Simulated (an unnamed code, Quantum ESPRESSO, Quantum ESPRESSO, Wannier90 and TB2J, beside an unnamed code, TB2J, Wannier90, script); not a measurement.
# TB2J couplings of 1 ML Co on Ta(110), 1 substrate layers against the force theorem without a model

Aim: the exchange couplings of 1 ML Co on Ta(110), 1 substrate layers from a Wannier model by TB2J, checked against a sum over the plane-wave states themselves.

Calculated with Quantum ESPRESSO, Wannier90 and TB2J, beside the unnamed code; PBE, plane waves, collinear spins.

This account leaves out most program logs.

In doubt: couplings from runs with rigid moments are approximate, which would bear on exchange couplings and what follows from them.

## Step 1: The starting structure

The cell holds 2 atoms: 1 Ta and 1 Co. Its edges and angles: a = 2.860 Å, b = 2.860 Å, c = 16.111 Å, α = 90.0°, β = 90.0°, γ = 109.5°. pseudomorphic film on a typed substrate lattice, hard-sphere layer spacings, unrelaxed, 14 A of vacuum. Vacuum lies along c.

 

## Step 2: The magnetic state

Isotropic couplings come from the two spin channels of a collinear state, so this run has no spin–orbit coupling. It also sets the energy scale for the windows.

Starting order: parallel moments.

The input, scf.in:

```
&control
  calculation = 'scf', prefix = 'w', outdir = './tmp', pseudo_dir = './pseudo'
/
&system
  ibrav = 0, nat = 2, ntyp = 2
  ecutwfc = 82
  occupations = 'smearing', smearing = 'fd', degauss = 0.003675
  nbnd = 29
  nspin = 2
  starting_magnetization(2) = 0.176
/
&electrons
  conv_thr = 1e-09, mixing_beta = 0.4, mixing_mode = 'plain', electron_maxstep = 100
/
CELL_PARAMETERS angstrom
 1.65128000 -2.33526300 0.00000000
 1.65128000 2.33526300 0.00000000
 0.00000000 0.00000000 16.11091100
ATOMIC_SPECIES
 Ta 1.0 Ta.upf
 Co 1.0 Co.upf
ATOMIC_POSITIONS crystal
 Ta 0.00000000 0.00000000 0.43448800
 Co 0.50000000 0.50000000 0.56551200
K_POINTS automatic
 8 8 1 0 0 0
```

Started as:

```console
> OMP_NUM_THREADS=1 mpirun -n 4 pw.x -nk 4 -in scf.in > scf.out
```

On 4 MPI ranks of Intel Xeon Platinum 8488C (Sapphire Rapids), shared host.

Numbers from this step:

```yaml
fermi_energy: 1.181 eV
magnetization: 1.83 μB
absolute_magnetization: 2.18 μB
```

Spin moment in the sphere by atom:

```tsv
atom	spin moment in the sphere (μB)
Ta1	0.07
Co2	1.77
```

The run ends ferromagnetic, in the typed pattern.

## Step 3: States on the Wannier mesh

This interface needs every point of a uniform mesh, without symmetry, and many empty states for the outer window.

The input, nscf.in:

```
&control
  calculation = 'nscf', prefix = 'w', outdir = './tmp', pseudo_dir = './pseudo', verbosity = 'low'
/
&system
  ibrav = 0, nat = 2, ntyp = 2
  ecutwfc = 82
  occupations = 'smearing', smearing = 'fd', degauss = 0.003675
  nbnd = 89
  nspin = 2
  starting_magnetization(2) = 0.176
  nosym = .true., noinv = .true.
/
&electrons
  conv_thr = 1e-09, mixing_beta = 0.4, mixing_mode = 'plain', electron_maxstep = 100, diago_full_acc = .true.
/
CELL_PARAMETERS angstrom
 1.65128000 -2.33526300 0.00000000
 1.65128000 2.33526300 0.00000000
 0.00000000 0.00000000 16.11091100
ATOMIC_SPECIES
 Ta 1.0 Ta.upf
 Co 1.0 Co.upf
ATOMIC_POSITIONS crystal
 Ta 0.00000000 0.00000000 0.43448800
 Co 0.50000000 0.50000000 0.56551200
K_POINTS crystal
25
 0.0000000000 0.0000000000 0.0000000000 0.04000000
 0.0000000000 0.2000000000 0.0000000000 0.04000000
 0.0000000000 0.4000000000 0.0000000000 0.04000000
 ... (the rest of the uniform mesh)
```

Started as:

```console
> OMP_NUM_THREADS=1 mpirun -n 4 pw.x -nk 4 -in nscf.in > nscf.out
```

## Step 4: The interface to Wannier90, spin up

Overlaps and projections are written for Wannier90; the same call with spin_component = 'down' serves the other channel.

The input, pw2wan.in:

```
&inputpp
  outdir = './tmp', prefix = 'w', seedname = 'w_up'
  write_mmn = .true., write_amn = .true., spin_component = 'up'
/
```

Started as:

```console
> OMP_NUM_THREADS=1 mpirun -n 4 pw2wannier90.x -in pw2wan.in > pw2wannier90_up.out
```

## Step 5: Wannier90, spin up

Wannier90 first disentangles the subspace, then fixes the gauge.

The input, w_up.win:

```
num_wann = 18
num_bands = 81
exclude_bands = 1-8
dis_win_max = 37.28
dis_froz_max = 4.18
dis_num_iter = 200
dis_conv_tol = 1e-7
dis_mix_ratio = 0.8
num_iter = 100
conv_tol = 1e-6
conv_window = 4
num_print_cycles = 50
guiding_centres = true
write_hr = true
write_xyz = true
begin projections
f=0.000000,0.000000,0.434488:s;p;d
f=0.500000,0.500000,0.565512:s;p;d
end projections
begin unit_cell_cart
ang
 1.65128000 -2.33526300 0.00000000
 1.65128000 2.33526300 0.00000000
 0.00000000 0.00000000 16.11091100
end unit_cell_cart
begin atoms_frac
Ta 0.00000000 0.00000000 0.43448800
Co 0.50000000 0.50000000 0.56551200
end atoms_frac
mp_grid = 5 5 1
begin kpoints
 0.0000000000 0.0000000000 0.0000000000
 0.0000000000 0.2000000000 0.0000000000
 0.0000000000 0.4000000000 0.0000000000
 ... (the rest of the uniform mesh)
end kpoints
```

Started as:

```console
> OMP_NUM_THREADS=1 mpirun -n 4 wannier90.x w_up > wannier90_up.out
```

Wannier90's subspace iteration was stopped at its cap, which is common practice; the check of the interpolation is the first test of the model.

This step gave:

| Item | Value |
| --- | --- |
| gauge-invariant spread | 15.45 Å² |
| diagonal spread | 0.01203 Å² |
| off-diagonal spread | 3.415 Å² |
| total spread | 18.87 Å² |

Interpolated by postw90 (geninterp) along a path through the zone, the model misses the run's bands near the Fermi energy by 18 meV r.m.s. (66 meV at most).

## Step 6: Subspace and localisation, spin down

w_dn.win is the same file as w_up.win; the overlaps are those of the other spin channel.

Started as:

```console
> OMP_NUM_THREADS=1 mpirun -n 4 wannier90.x w_dn > wannier90_dn.out
```

Wannier90's subspace iteration was stopped at its cap, which is common practice; the check of the interpolation is the first test of the model.

This step gave:

```
gauge-invariant spread : 15.58 Å²
diagonal spread        : 0.01525 Å²
off-diagonal spread    : 3.723 Å²
total spread           : 19.32 Å²
```

Interpolated by postw90 (geninterp) along a path through the zone, the model misses the run's bands near the Fermi energy by 9.7 meV r.m.s. (58 meV at most).

## Step 7: Couplings by TB2J, mesh 9×9×1

TB2J builds Green's functions from the two spin models and rotates the on-site exchange splitting of each magnetic atom.

Started as:

```console
> OMP_NUM_THREADS=1 wann2J.py --posfile POSCAR --efermi 1.1805 --kmesh 9 9 1 --elements Co --prefix_up w_up --prefix_down w_dn --emin -7.9 --nz 60 --rcut 8 --np 1 --output_path TB2J_results > tb2j.out
```

Hardware: 1 MPI rank.

exchange.out, its first lines:

```text
==========================================================================================
Information:
Exchange parameters generated by TB2J 0.9.22
 Input from collinear Wannier90 data.
 Tight binding data from ./.
 Prefix of wannier function files:w_up and w_dn.
Warning: Please check if the noise level of Wannier function Hamiltonian to make sure it is much smaller than the exchange values.

Wannier90 WS interpolation: global ndegen Wigner-Seitz weights (scheme 1).

==========================================================================================
Cell (Angstrom):
1.65128000  -2.33526300  0.00000000
1.65128000  2.33526300  0.00000000
0.00000000  0.00000000  16.11091100

==========================================================================================
Atoms:
(Note: charge and magmoms only count the wannier functions.)
Atom number        x             y             z       w_charge  w_magmom
Ta1             0.00000000    0.00000000    6.99999750    4.9818    0.1077
Co1             1.65128000   -0.00000000    9.11091350    8.9884    1.6585
Total                                                    13.9701    1.7662

==========================================================================================
Orbitals used in decomposition:
The name of the orbitals for the decomposition:
Co1 : ['orb_1', 'orb_2', 'orb_3', 'orb_4', 'orb_5', 'orb_6', 'orb_7', 'orb_8', 'orb_9']

==========================================================================================
Exchange:
    i      j          R        J_iso(meV)          vector          distance(A)
----------------------------------------------------------------------------------------
   Co1   Co1   ( -1,   0,   0) 13.2688   (-1.651,  2.335,  0.000)  2.860
J_iso: 13.2688
Combined J tensor (meV) [J = Jiso*I + DMI_antisymmetric + Jani_symmetric]:
[[13.269  0.     0.   ]
 [ 0.    13.269  0.   ]
 [ 0.     0.    13.269]]
----------------------------------------------------------------------------------------
   Co1   Co1   (  0,  -1,   0) 14.0450   (-1.651, -2.335,  0.000)  2.860
J_iso: 14.0450
Combined J tensor (meV) [J = Jiso*I + DMI_antisymmetric + Jani_symmetric]:
[[14.045  0.     0.   ]
 [ 0.    14.045  0.   ]
 [ 0.     0.    14.045]]
----------------------------------------------------------------------------------------
   Co1   Co1   (  0,   1,   0) 14.0450   ( 1.651,  2.335,  0.000)  2.860
J_iso: 14.0450
Combined J tensor (meV) [J = Jiso*I + DMI_antisymmetric + Jani_symmetric]:
[[14.045  0.     0.   ]
 [ 0.    14.045  0.   ]
 [ 0.     0.    14.045]]
----------------------------------------------------------------------------------------
   Co1   Co1   (  1,   0,   0) 13.2688   ( 1.651, -2.335,  0.000)  2.860
J_iso: 13.2688
Combined J tensor (meV) [J = Jiso*I + DMI_antisymmetric + Jani_symmetric]:
[[13.269  0.     0.   ]
 [ 0.    13.269  0.   ]
 [ 0.     0.    13.269]]
```

## Step 8: The force theorem without a model

The same theorem can be summed over the plane-wave states with the whole exchange field, which needs no model and serves as the reference.

The input, input.yaml:

```yaml
crystal:
  lattice:
    - [1.65128, -2.335263, 0.0]
    - [1.65128, 2.335263, 0.0]
    - [0.0, 0.0, 16.110911]
  atoms:
    - { symbol: Ta, position: [0.0, 0.0, 0.434488] }
    - { symbol: Co, position: [0.5, 0.5, 0.565512], spin: 2.0 }
magnetization:
  spin_polarized: true
kpoints:
  mp_grid: { grid: [8, 8, 1] }
scf:
  occupations: { method: fermi_dirac, width: 0.1 }
  max_iter: 120
hamiltonian:
  xc: pbe
output:
  eigenstates:
    nscf_kmesh: { grid: [9, 9, 1] }
    top_band: c45
    exchange_couplings: { magnetic: [{ species: Co }], moments: rigid }
```

Started as:

```console
> dft run input.yaml --threads 4 --pin off --max-ram 8192MiB --backend cpu --events-out ev --progress --plain --runs-dir out
```

Wall time 8.9 s (4 threads); peak memory 0.62 GiB; 33 s of CPU time.

Both sets by shell (meV; means, or a range where the pairs of a shell differ clearly):

```tsv
pair	distance (Å)	pairs	TB2J	without a model
Co-Co	2.860	4	13.3 to 14.0	14.6
Co-Co	3.303	2	-2.47	0.382
Co-Co	4.671	2	2.92	2.72
Co-Co	5.477	4	-1.43 to -1.32	1.01
Co-Co	5.720	4	-2.69 to -2.43	-0.246
Co-Co	6.605	2	-2.25	-0.272
```

## Step 9: Outcome

| Property | Result |
| --- | --- |
| J of Co-Co at 2.860 Å, TB2J (E = −Σ J e·e, ordered pairs) | 13.3 to 14.0 meV |
| J of Co-Co at 2.860 Å, without a model | 14.6 meV |
| r.m.s. difference over the listed pairs | 29 % of the reference |

In words: For the strongest shell of the reference, Co-Co at 2.860 Å, TB2J gives 13.3 to 14.0 meV and the sum without a model 14.6 meV; over all listed pairs the two differ by 29 % of the reference (r.m.s.). The TB2J set misses by more than a quarter, so it isn't confirmed. TB2J takes the on-site part of the exchange splitting and leaves out spin-dependent hoppings, so its couplings hang on the Wannier functions; known faults of TB2J with misplaced Wannier centres can add to a miss. The reference is free of that choice, but its convergence in the mesh wasn't tested. Potentials (norm-conserving and PAW), meshes and smearings (0.05 and 0.1 eV) differ too, and the largest site moments are 1.77 and 1.72 μB. Both rotate rigid moments at a frozen potential, which can miss size and sign. The typed state was kept; it was not shown to be the lowest, and a real sample may order otherwise.

[Logs and program files are shortened in this print: banners, set-up blocks, solver, clock and traceback lines can be left out without a mark of their own.]

[Logs are printed without paths, hosts, clocks, repeated set-up lines and the standing remarks that a program may print on its own settings, such as how far it seeks lower states.]

[Hosts, paths, dates, database ids (printed as entryN), source tags and the programs' standing remarks are cut or masked in the printed files.]

[Where a cell is said to come from a database of computed structures, the database is the Materials Project.]

[Lattice constants of own cells that a recipe calls measured were typed without a cited source.]

[This study's Quantum ESPRESSO runs used version 7.5.]
